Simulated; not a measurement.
# Simulated STM of Pb(110)-(1x3) missing row

What would an STM show on Pb(110)-(1x3) missing row at several biases?

Calculated with an electronic-structure code; plane-wave DFT, PBE, built-in PAW, in the first sound run; inputs show where later runs differ.

Most raw output is cut from this account.

## (1) The structure

The cell holds 14 atoms: 14 Pb. Its edges and angles: a = 14.850 Å, b = 3.500 Å, c = 24.000 Å, α = 90.0°, β = 90.0°, γ = 90.0°. Vacuum lies along c.

## (2) Relaxing the slab

The structure is relaxed first, because levels and dipoles at a surface follow the positions of the outer atoms.

Input file input.yaml:

```yaml
crystal:
  lattice:
    - [14.85, 0.0, 0.0]
    - [0.0, 3.5001785669, 0.0]
    - [0.0, 0.0, 24.0003571337]
  atoms:
    - { symbol: Pb, position: [0.0, 0.0, 0.3541613965] }
    - { symbol: Pb, position: [0.33333333, 0.0, 0.3541613965] }
    - { symbol: Pb, position: [0.66666667, 0.0, 0.3541613965] }
    - { symbol: Pb, position: [0.16666667, 0.5, 0.4270806983] }
    - { symbol: Pb, position: [0.5, 0.5, 0.4270806983] }
    - { symbol: Pb, position: [0.83333333, 0.5, 0.4270806983] }
    - { symbol: Pb, position: [0.0, 0.0, 0.5] }
    - { symbol: Pb, position: [0.33333333, 0.0, 0.5] }
    - { symbol: Pb, position: [0.66666667, 0.0, 0.5] }
    - { symbol: Pb, position: [0.16666667, 0.5, 0.5729193017] }
    - { symbol: Pb, position: [0.5, 0.5, 0.5729193017] }
    - { symbol: Pb, position: [0.83333333, 0.5, 0.5729193017] }
    - { symbol: Pb, position: [0.0, 0.0, 0.6458386035] }
    - { symbol: Pb, position: [0.33333333, 0.0, 0.6458386035] }
kpoints:
  mp_grid: { grid: [2, 8, 1] }
hamiltonian:
  xc: pbe
scf:
  occupations: { method: fermi_dirac, width: 0.1 }
  convergence: { dr2_threshold: 1.0e-08 }
efield:
  axis: 3
  dipole_correction: true
  ramp_position: 0.97
  ramp_width: 0.06
relax:
  f_tol: 0.015
  max_steps: 90
  constraints: [{ sites: [0, 1, 2, 3, 4, 5] }]
output:
  write_potential: true
  write_density: true
  volumetric_format: npy
```

On the command line:

```
$ dft run input.yaml --threads 4 --pin off --max-ram 6144MiB --backend cpu --events-out ev --progress --plain --runs-dir out
```

It took 99 s on 4 threads of Intel Xeon Platinum 8488C (Sapphire Rapids), shared host; peak memory 3.2 GiB; 6.3 min of CPU time.

The steps of the relaxation:

```
step  energy less that of the first step (eV)  largest force component (eV/Å)
   1                                   0.0000                          0.3324
   2                                  -0.0694                          0.0952
   3                                  -0.0750                          0.0221
   4                                  -0.0754                          0.0054
```

Forces are held to the 4 operations that the run works with; a distortion that breaks them can't arise in this run.

The atoms that moved most (Å):

| atom | dx | dy | dz | length |
| --- | --- | --- | --- | --- |
| Pb10 | 0.000 | 0.000 | 0.144 | 0.144 |
| Pb14 | 0.059 | 0.000 | -0.110 | 0.125 |
| Pb13 | -0.059 | 0.000 | -0.110 | 0.125 |
| Pb12 | 0.033 | 0.000 | 0.003 | 0.033 |
| Pb11 | -0.033 | 0.000 | 0.003 | 0.033 |
| Pb8 | 0.003 | 0.000 | 0.019 | 0.019 |
| Pb7 | -0.003 | 0.000 | 0.019 | 0.019 |
| Pb9 | 0.000 | 0.000 | -0.013 | 0.013 |

Numbers from this step:

- energy at zero smearing: -166687.6249 eV
- work function, upper face: 3.709 eV
- work function, lower face: 3.617 eV
- dipole along the normal: -0.02642 e·Å
- step between the vacuum levels: 0.09198 eV

The relaxation took 4 steps and lowered the energy by 0.075 eV; the largest force on the free atoms ends at 0.0054 eV/Å.

The work function of the upper face is 3.71 eV.

## (3) Images and spectra

This step: plane-wave DFT, PBE, built-in PAW; Tersoff-Hamann images.

In the Tersoff-Hamann model the current follows the density of the states between the Fermi level and the bias, at the tip's place. That density is a faint tail, so the mesh is dense, empty bands are added and converged tightly, and narrow windows give the spectrum.

Input file input.yaml:

```yaml
crystal:
  lattice:
    - [14.85, 0.0, 0.0]
    - [0.0, 3.5001785669, 0.0]
    - [0.0, 0.0, 24.0003571337]
  atoms:
    - { symbol: Pb, position: [1.7e-09, 0.0, 0.3541613965] }
    - { symbol: Pb, position: [0.3333333317, 0.0, 0.3541613965] }
    - { symbol: Pb, position: [0.6666666667, 0.0, 0.3541613965] }
    - { symbol: Pb, position: [0.1666666667, 0.5, 0.4270806983] }
    - { symbol: Pb, position: [0.5000000017, 0.5, 0.4270806983] }
    - { symbol: Pb, position: [0.8333333317, 0.5, 0.4270806983] }
    - { symbol: Pb, position: [-0.0002350662, 0.0, 0.5007898342] }
    - { symbol: Pb, position: [0.3335683995, 0.0, 0.5007898342] }
    - { symbol: Pb, position: [0.6666666667, 0.0, 0.4994433573] }
    - { symbol: Pb, position: [0.1666666667, 0.5, 0.5788992887] }
    - { symbol: Pb, position: [0.4977977857, 0.5, 0.5730590273] }
    - { symbol: Pb, position: [0.8355355476, 0.5, 0.5730590273] }
    - { symbol: Pb, position: [-0.0039870964, 0.0, 0.6412679524] }
    - { symbol: Pb, position: [0.3373204298, 0.0, 0.6412679524] }
kpoints:
  mp_grid: { grid: [4, 18, 1] }
hamiltonian:
  xc: pbe
scf:
  occupations: { method: fermi_dirac, width: 0.05 }
  convergence: { dr2_threshold: 1.0e-09 }
  n_extra_bands: 28
efield:
  axis: 3
  dipole_correction: true
  ramp_position: 0.97
  ramp_width: 0.06
output:
  band_densities:
    - { e_range: [-0.1, 0] }
    - { e_range: [-0.5, 0] }
    - { e_range: [-1.0, 0] }
    - { e_range: [0, 0.1] }
    - { e_range: [0, 0.5] }
    - { e_range: [0, 1.0] }
    - { e_range: [-2.0, -1.8] }
    - { e_range: [-1.8, -1.6] }
    - { e_range: [-1.6, -1.4] }
    - { e_range: [-1.4, -1.2] }
    - { e_range: [-1.2, -1.0] }
    - { e_range: [-1.0, -0.8] }
    - { e_range: [-0.8, -0.6] }
    - { e_range: [-0.6, -0.4] }
    - { e_range: [-0.4, -0.2] }
    - { e_range: [-0.2, 0.0] }
    - { e_range: [0.0, 0.2] }
    - { e_range: [0.2, 0.4] }
    - { e_range: [0.4, 0.6] }
    - { e_range: [0.6, 0.8] }
    - { e_range: [0.8, 1.0] }
    - { e_range: [1.0, 1.2] }
    - { e_range: [1.2, 1.4] }
    - { e_range: [1.4, 1.6] }
    - { e_range: [1.6, 1.8] }
    - { e_range: [1.8, 2.0] }
  band_residual_tolerance: 0.0001
  dos: { projected: true, e_range: [-5, 4] }
  write_potential: true
  write_density: true
  volumetric_format: npy
```

The job ended after 2.1 min (4 threads; peak memory 4.8 GiB).

This step gave:

```
energy at zero smearing        : -166687.5494 eV
work function, upper face      : 3.679 eV
work function, lower face      : 3.598 eV
dipole along the normal        : -0.02331 e·Å
decay constant at -0.1 V       : 1.057 Å⁻¹
decay constant at -0.5 V       : 1.099 Å⁻¹
decay constant at -1 V         : 1.118 Å⁻¹
decay constant at +0.1 V       : 0.9523 Å⁻¹
decay constant at +0.5 V       : 0.9750 Å⁻¹
decay constant at +1 V         : 0.9401 Å⁻¹
step between the vacuum levels : 0.08116 eV
```

Tip height over the top atom over a1 and a2. Constant current at the density 1.786e-04 e/Å^3, sample bias +1 V.

Ten even steps from '0' (1.62 Å) to '9' (3.94 Å):
```
9998778999987531001246899
9998778999987531001246899
9998778999987531001246899
9987778999987531001246899
9987778999986531001246899
9987778999986531001246799
9987778999986531001246799
9987778999986431001246789
9987678999986431001246789
9987678999986431001246789
9987678999986431001246789
9987678999986431001246789
9987678999986431001246789
9987678999986431001246789
9987678999986431001246789
9987778999986431001246789
9987778999986531001246799
9987778999986531001246799
9987778999986531001246899
9987778999987531001246899
9998778999987531001246899
9998778999987531001246899
9998778999987531001246899
9998778999987531001246899
```
Columns: a1 from 0 to 0.96; rows upwards: a2 from 0 to 0.958.

Tip height over the top atom over a1 and a2. Constant current at the density 3.083e-05 e/Å^3, sample bias -0.5 V.

Ten even steps from '_' (1.61 Å) to '@' (3.87 Å):
```
@@@@@@%%##%%%%@@@@@@@@%%##**==::____..--++##%%@@@@
@@@@@@%%##%%%%@@@@@@@@%%##**==::____..--++##%%@@@@
@@@@@@%%##%%%%@@@@@@@@%%##**==::____..--++##%%@@@@
@@@@@@%%####%%@@@@@@@@%%##**==::____..--++##%%@@@@
@@@@@@%%####%%@@@@@@@@%%##**==::____..--++##%%@@@@
@@@@@@%%####%%@@@@@@@@%%##**==::____..--++##%%@@@@
@@@@@@%%####%%@@@@@@@@%%##**==::____..--++##%%@@@@
@@@@%%%%####%%@@@@@@@@%%##**==::____..--++##%%@@@@
@@@@%%%%####%%@@@@@@@@%%##**==::____..--++**%%@@@@
@@@@%%%%####%%@@@@@@@@%%##++==::____..--++**%%%%@@
@@@@%%%%####%%@@@@@@@@%%##++==::____..--++**%%%%@@
@@@@%%%%####%%@@@@@@@@%%##++==::____..--++**%%%%@@
@@@@%%%%####%%@@@@@@@@%%##++==::____..--++**%%%%@@
@@@@%%%%####%%@@@@@@@@%%##++==::____..--++**%%%%@@
@@@@%%%%####%%@@@@@@@@%%##**==::____..--++**%%@@@@
@@@@%%%%####%%@@@@@@@@%%##**==::____..--++##%%@@@@
@@@@@@%%####%%@@@@@@@@%%##**==::____..--++##%%@@@@
@@@@@@%%####%%@@@@@@@@%%##**==::____..--++##%%@@@@
@@@@@@%%####%%@@@@@@@@%%##**==::____..--++##%%@@@@
@@@@@@%%####%%@@@@@@@@%%##**==::____..--++##%%@@@@
@@@@@@%%##%%%%@@@@@@@@%%##**==::____..--++##%%@@@@
@@@@@@%%##%%%%@@@@@@@@%%##**==::____..--++##%%@@@@
@@@@@@%%##%%%%@@@@@@@@%%##**==::____..--++##%%@@@@
@@@@@@%%##%%%%@@@@@@@@%%##**==::____..--++##%%@@@@
```
Columns: a1 from 0 to 0.96; rows upwards: a2 from 0 to 0.958.

Tip height over the top atom over a1 and a2. Constant current at the density 7.212e-05 e/Å^3, sample bias -1 V.

Ten even steps from '0' (1.77 Å) to '9' (3.88 Å):
```
9987678999987641001357899
9987678999987641001357899
9987678999987641001357899
9987678999987531001357899
9987678999987531001357899
9987678999987531001356899
9987678999987531001356899
9987678999987531001356899
9987678999987531001356899
9987678999987531001356899
9987678999987531001356899
9987678999987531001356899
9987678999987531001356899
9987678999987531001356899
9987678999987531001356899
9987678999987531001356899
9987678999987531001356899
9987678999987531001356899
9987678999987531001357899
9987678999987531001357899
9987678999987641001357899
9987678999987641001357899
9987678999987641001357899
9987678999987641001357899
```
Columns: a1 from 0 to 0.96; rows upwards: a2 from 0 to 0.958.

Density over a1 and a2. Constant height 3.5 Å over the top atom, sample bias -0.1 V.

Ten even steps from '0' (0.04 × 1e-5 e/Å³) to '9' (3.96 × 1e-5 e/Å³):
```
9853224799742100000012469
9853224799742100000012469
9853224799742100000012468
9853124799742100000012468
9853124799742100000012468
9752124799742100000012368
9752124788742100000012368
8752124688742100000012368
8752124688642100000012368
8752124688642100000012368
8752124688642100000012368
8752124688642100000012368
8752124688642100000012368
8752124688642100000012368
8752124688642100000012368
8752124688742100000012368
9752124788742100000012368
9752124799742100000012368
9853124799742100000012468
9853124799742100000012468
9853224799742100000012468
9853224799742100000012469
9853224799742100000012469
9853224799742100000012469
```
Columns: a1 from 0 to 0.96; rows upwards: a2 from 0 to 0.958.

The local density of states 4 A over the top atom by energy, zero at the Fermi level; values in e/(Å³ eV):

```
energy (eV)  mean over the cell  over Pb (atom 13)
      -1.90              5.8e-6             1.5e-5
      -1.70              4.8e-6             1.2e-5
      -1.50              5.1e-6             1.3e-5
      -1.30              2.0e-5             4.1e-5
      -1.10              1.2e-5             3.1e-5
      -0.90              1.7e-5             4.4e-5
      -0.70              4.2e-5             9.4e-5
      -0.50              1.0e-5             2.3e-5
      -0.30              1.4e-5             3.0e-5
      -0.10              3.4e-5             8.0e-5
      -0.05              5.6e-5             1.3e-4
       0.05              1.3e-4             2.9e-4
       0.10              1.0e-4             2.2e-4
       0.30              2.8e-5             6.1e-5
       0.50              5.1e-5             1.0e-4
       0.70              5.6e-5             1.4e-4
       0.90              1.1e-4             2.7e-4
       1.10              1.5e-4             3.5e-4
       1.30              9.3e-5             2.2e-4
       1.50              1.5e-4             3.4e-4
       1.70              2.8e-4             5.5e-4
       1.90              6.9e-4            0.00134
```

States from 0 to 1 eV. The planar mean of the window's density by height over the top atom:

| height over the top atom (Å) | planar mean of the window's density (e/Å³) |
| --- | --- |
| 1.50 | 0.00554 |
| 1.75 | 0.00383 |
| 2.00 | 0.00257 |
| 2.25 | 0.00168 |
| 2.50 | 0.00109 |
| 2.75 | 7.0e-4 |
| 3.00 | 4.5e-4 |
| 3.25 | 2.8e-4 |
| 3.50 | 1.8e-4 |
| 3.75 | 1.1e-4 |
| 4.00 | 7.0e-5 |
| 4.25 | 4.4e-5 |
| 4.50 | 2.7e-5 |
| 4.75 | 1.7e-5 |
| 5.00 | 1.0e-5 |
| 5.25 | 6.5e-6 |
| 5.50 | 4.0e-6 |
| 5.75 | 2.5e-6 |
| 6.00 | 1.5e-6 |
| 6.25 | 9.6e-7 |
| 6.50 | 6.0e-7 |
| 6.75 | 3.7e-7 |
| 7.00 | 2.3e-7 |

Projected DOS per atom over height of the atomic layer and energy from the Fermi level. Layers: Pb3 Pb3 Pb3 Pb3 Pb2 from below.

Values in states/eV, 22 rows by 5 columns, each cell a mean:
```
0.63 0.83 0.88 0.66 0.64
0.53 0.83 0.72 0.71 0.58
0.76 0.81 0.64 0.69 0.75
0.77 0.81 0.68 0.77 0.90
0.94 0.75 0.72 0.83 0.88
0.90 0.81 0.64 0.78 0.77
0.90 0.57 0.57 0.78 0.85
0.95 0.46 0.62 0.70 0.84
0.87 0.36 0.45 0.50 0.64
0.87 0.37 0.47 0.49 0.76
0.68 0.44 0.41 0.46 0.62
0.76 0.54 0.46 0.55 0.81
0.63 0.60 0.46 0.62 0.60
0.67 0.67 0.64 0.67 0.65
0.66 0.79 0.82 0.78 0.65
0.68 0.94 0.91 0.84 0.70
0.32 0.44 0.54 0.43 0.37
0.14 0.25 0.30 0.24 0.18
0.03 0.08 0.12 0.08 0.04
0.00 0.00 0.00 0.00 0.00
0.00 0.00 0.00 0.00 0.00
0.00 0.00 0.00 0.00 0.00
```
Columns: height of the atomic layer (Å) from 8.5 to 15.4 (not evenly spaced); rows upwards: energy from the Fermi level (eV) from -4.97 to 3.92.

Band density in the ca plane at fractional y = 0.000, with atoms of Pb within 0.2 Å of it.

Ten even steps from '0' (0.00 × 1e-3 Å⁻³) to '9' (9.99 × 1e-3 Å⁻³), each cell a mean:
```
00000012322343542112221001353254133100000000
00000001122234432111221111234322222100000000
00000000001122211101111111222222110000000000
00000000000001001110001112222111000000000000
00000000011111100000000111111100000000000000
00000001234444210000011111110000000000000000
00000012454445532111110110000000000000000000
00000013535983664321221110000000000000000000
00000013543753653211121110000000000000000000
00000012345555431000111110000000000000000000
00000000123333210000001111111000000000000000
00000000001111100000001111211110000000000000
00000000000011111110011111222211100000000000
00000000011222221111111111223332211000000000
00000001222124532111111101244221232100000000
00000012323662442112232101353476233210000000
00000012433421331011222111344233243100000000
00000001232122221001222111234433321100000000
00000000011111111000111000112211100000000000
00000000000000000000000000111000000000000000
00000000000000000000000000111100000000000000
00000000111112211000111111122222110000000000
00000012332112321001222211234322332100000000
00000012424652331012222111353365233210000000
```
Columns run along c (16.0 Å, from fractional 0.18 to 0.85 of the cell), rows up along a (14.8 Å). Atoms in or near the plane, at fractional coordinates: Pb at (0.35, 0.00), Pb at (0.35, 0.33), Pb at (0.35, 0.67), Pb at (0.50, 0.00), Pb at (0.50, 0.33), Pb at (0.50, 0.67), Pb at (0.64, 0.00), Pb at (0.64, 0.34).

Band density in the ca plane at fractional y = 0.000, with atoms of Pb within 0.2 Å of it.

Values in units of 1e-2 Å⁻³, 13 rows by 16 columns, each cell a mean:
```
0.0 0.0 0.4 1.1 1.5 1.3 0.9 0.8 0.6 0.9 1.2 1.4 0.8 0.1 0.0 0.0
0.0 0.0 0.1 0.5 0.9 0.8 0.5 0.4 0.5 0.6 0.9 0.8 0.3 0.1 0.0 0.0
0.0 0.0 0.1 0.4 0.7 0.6 0.5 0.4 0.5 0.7 0.4 0.2 0.1 0.0 0.0 0.0
0.0 0.1 0.5 1.2 1.2 1.6 1.1 0.7 0.9 0.6 0.2 0.0 0.0 0.0 0.0 0.0
0.0 0.1 0.8 1.5 1.8 2.1 1.6 1.1 1.3 0.7 0.1 0.0 0.0 0.0 0.0 0.0
0.0 0.0 0.3 0.8 1.1 0.9 0.6 0.5 0.7 0.6 0.3 0.1 0.0 0.0 0.0 0.0
0.0 0.0 0.1 0.3 0.5 0.6 0.5 0.4 0.5 0.7 0.6 0.4 0.1 0.0 0.0 0.0
0.0 0.0 0.2 0.9 1.4 1.1 0.6 0.6 0.5 0.7 1.2 1.2 0.6 0.1 0.0 0.0
0.0 0.1 0.5 1.1 1.6 1.2 1.0 0.9 0.9 1.2 1.1 1.6 0.9 0.2 0.0 0.0
0.0 0.0 0.3 1.1 1.1 1.0 0.5 0.7 0.8 0.9 1.3 1.2 0.6 0.1 0.0 0.0
0.0 0.0 0.1 0.3 0.6 0.5 0.3 0.3 0.4 0.6 0.7 0.5 0.2 0.0 0.0 0.0
0.0 0.0 0.2 0.7 1.0 0.7 0.4 0.4 0.5 0.7 1.0 0.9 0.3 0.1 0.0 0.0
0.0 0.1 0.5 1.2 1.3 1.0 0.8 0.8 1.0 1.2 1.2 1.4 0.8 0.1 0.0 0.0
```
Columns run along c (16.0 Å, from fractional 0.18 to 0.85 of the cell), rows up along a (14.8 Å). Atoms in or near the plane, at fractional coordinates: Pb at (0.35, 0.00), Pb at (0.35, 0.33), Pb at (0.35, 0.67), Pb at (0.50, 0.00), Pb at (0.50, 0.33), Pb at (0.50, 0.67), Pb at (0.64, 0.00), Pb at (0.64, 0.34).

(Part 1 of 2 ends here.)

[Logs are printed without paths, hosts, clocks, repeated set-up lines and the standing remarks that a program may print on its own settings, such as how far it seeks lower states.]

[Hosts, paths, dates, database ids (printed as entryN), source tags and the programs' standing remarks are cut or masked in the printed files.]
